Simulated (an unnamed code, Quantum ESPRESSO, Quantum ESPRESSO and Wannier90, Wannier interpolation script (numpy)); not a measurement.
# 1 ML V on W(110), 1 substrate layers: anomalous Hall and Nernst conductivities from Wannier functions

Aim: the intrinsic anomalous Hall and Nernst conductivities of 1 ML V on W(110), 1 substrate layers, and how far they are converged.

Program: Quantum ESPRESSO and Wannier90. Level of theory: PBEsol, plane waves, spinors with spin–orbit coupling; Wannier interpolation. Results are calculated unless marked as measured.

## 1. The starting structure

The cell holds 2 atoms: 1 W and 1 V. Cell: a = 2.741 Å, b = 2.741 Å, c = 16.200 Å, α = 90.0°, β = 90.0°, γ = 109.5°. pseudomorphic film on a typed substrate lattice, hard-sphere layer spacings, unrelaxed, 14 A of vacuum. Vacuum lies along c.

 

## 2. The state with spin–orbit coupling

Anomalous and spin Hall currents need spin–orbit coupling here, so the states are spinors from the start. The run fixes the density and the energy scale for the windows of the Wannier step. With the coupling on, the direction of the moments lowers the symmetry and decides which components may be finite.

Starting order: parallel moments, majority spin along (0.00, 0.00, 1.00).

The input, scf.in:

```
&control
  calculation = 'scf', prefix = 'w', outdir = './tmp', pseudo_dir = './pseudo'
/
&system
  ibrav = 0, nat = 2, ntyp = 2
  ecutwfc = 71
  occupations = 'smearing', smearing = 'fd', degauss = 0.003675
  nbnd = 55
  noncolin = .true., lspinorb = .true.
  starting_magnetization(1) = 0.107, angle1(1) = 0.0000, angle2(1) = 0.0000
  starting_magnetization(2) = 0.173, angle1(2) = 0.0000, angle2(2) = 0.0000
/
&electrons
  conv_thr = 1e-09, mixing_beta = 0.4, mixing_mode = 'plain', electron_maxstep = 100
/
CELL_PARAMETERS angstrom
 1.58234500 -2.23777400 0.00000000
 1.58234500 2.23777400 0.00000000
 0.00000000 0.00000000 16.20049700
ATOMIC_SPECIES
 W 1.0 W.upf
 V 1.0 V.upf
ATOMIC_POSITIONS crystal
 W 0.00000000 0.00000000 0.43208600
 V 0.50000000 0.50000000 0.56791400
K_POINTS automatic
 8 8 1 0 0 0
```

Launch:

```sh
> OMP_NUM_THREADS=1 mpirun -n 2 pw.x -nk 2 -in scf.in > scf.out
```

Output:

```text
[excerpt: banner, timings and solver notes left out]
Program PWSCF v.7.5 starts
     bravais-lattice index     =            0
     lattice parameter (alat)  =       5.1792  a.u.
     unit-cell volume          =     774.2342 (a.u.)^3
     number of atoms/cell      =            2
     number of atomic types    =            2
     number of electrons       =        27.00
     number of Kohn-Sham states=           55
     kinetic-energy cutoff     =      71.0000  Ry
     charge density cutoff     =     284.0000  Ry
     scf convergence threshold =      1.0E-09
     mixing beta               =       0.4000
     number of iterations used =            8  plain     mixing
     Exchange-correlation= PBESOL
                           (   1   4  10   8   0   0   0)
     Noncollinear calculation with spin-orbit
     celldm(1)=   5.179176  celldm(2)=   0.000000  celldm(3)=   0.000000
     celldm(4)=   0.000000  celldm(5)=   0.000000  celldm(6)=   0.000000
     crystal axes: (cart. coord. in units of alat)
               a(1) = (   0.577350  -0.816497   0.000000 )
               a(2) = (   0.577350   0.816497   0.000000 )
               a(3) = (   0.000000   0.000000   5.911075 )
     reciprocal axes: (cart. coord. in units 2 pi/alat)
               b(1) = (  0.866025 -0.612372  0.000000 )
[... cut ...]
     estimated scf accuracy    <       0.00000002 Ry
     total magnetization       =     0.00     0.00     0.80 Bohr mag/cell
     absolute magnetization    =     0.92 Bohr mag/cell
     iteration # 70     ecut=    71.00 Ry     beta= 0.40
     total energy              =    -299.16552246 Ry
     estimated scf accuracy    <       0.00000001 Ry
     total magnetization       =    -0.00     0.00     0.80 Bohr mag/cell
     absolute magnetization    =     0.92 Bohr mag/cell
     iteration # 71     ecut=    71.00 Ry     beta= 0.40
     total energy              =    -299.16552306 Ry
     estimated scf accuracy    <       0.00000002 Ry
     total magnetization       =    -0.00     0.00     0.80 Bohr mag/cell
     absolute magnetization    =     0.92 Bohr mag/cell
     iteration # 72     ecut=    71.00 Ry     beta= 0.40
     total energy              =    -299.16552153 Ry
     estimated scf accuracy    <       0.00000002 Ry
     total magnetization       =     0.00    -0.00     0.80 Bohr mag/cell
     absolute magnetization    =     0.92 Bohr mag/cell
     iteration # 73     ecut=    71.00 Ry     beta= 0.40
     total energy              =    -299.16552059 Ry
     estimated scf accuracy    <       0.00000002 Ry
     total magnetization       =     0.00    -0.00     0.80 Bohr mag/cell
     absolute magnetization    =     0.92 Bohr mag/cell
     iteration # 74     ecut=    71.00 Ry     beta= 0.40
     iteration # 74     ecut=    71.00 Ry     beta= 0.40
```

The job ended after 19 min (2 MPI ranks of Arm Neoverse V2, shared host).

The run was cut off at its time limit.

## 3. What came out

```yaml
hall_conductivities: none obtained
```

The self-consistent run was stopped at its time limit, so no Wannier model was built.

[Logs and program files are shortened in this print: banners, set-up blocks, solver, clock and traceback lines can be left out without a mark of their own.]

[Logs are printed without paths, hosts, clocks, repeated set-up lines and the standing remarks that a program may print on its own settings, such as how far it seeks lower states.]

[Hosts, paths, dates, database ids (printed as entryN), source tags and the programs' standing remarks are cut or masked in the printed files.]

[Where a cell is said to come from a database of computed structures, the database is the Materials Project.]

[Lattice constants of own cells that a recipe calls measured were typed without a cited source.]
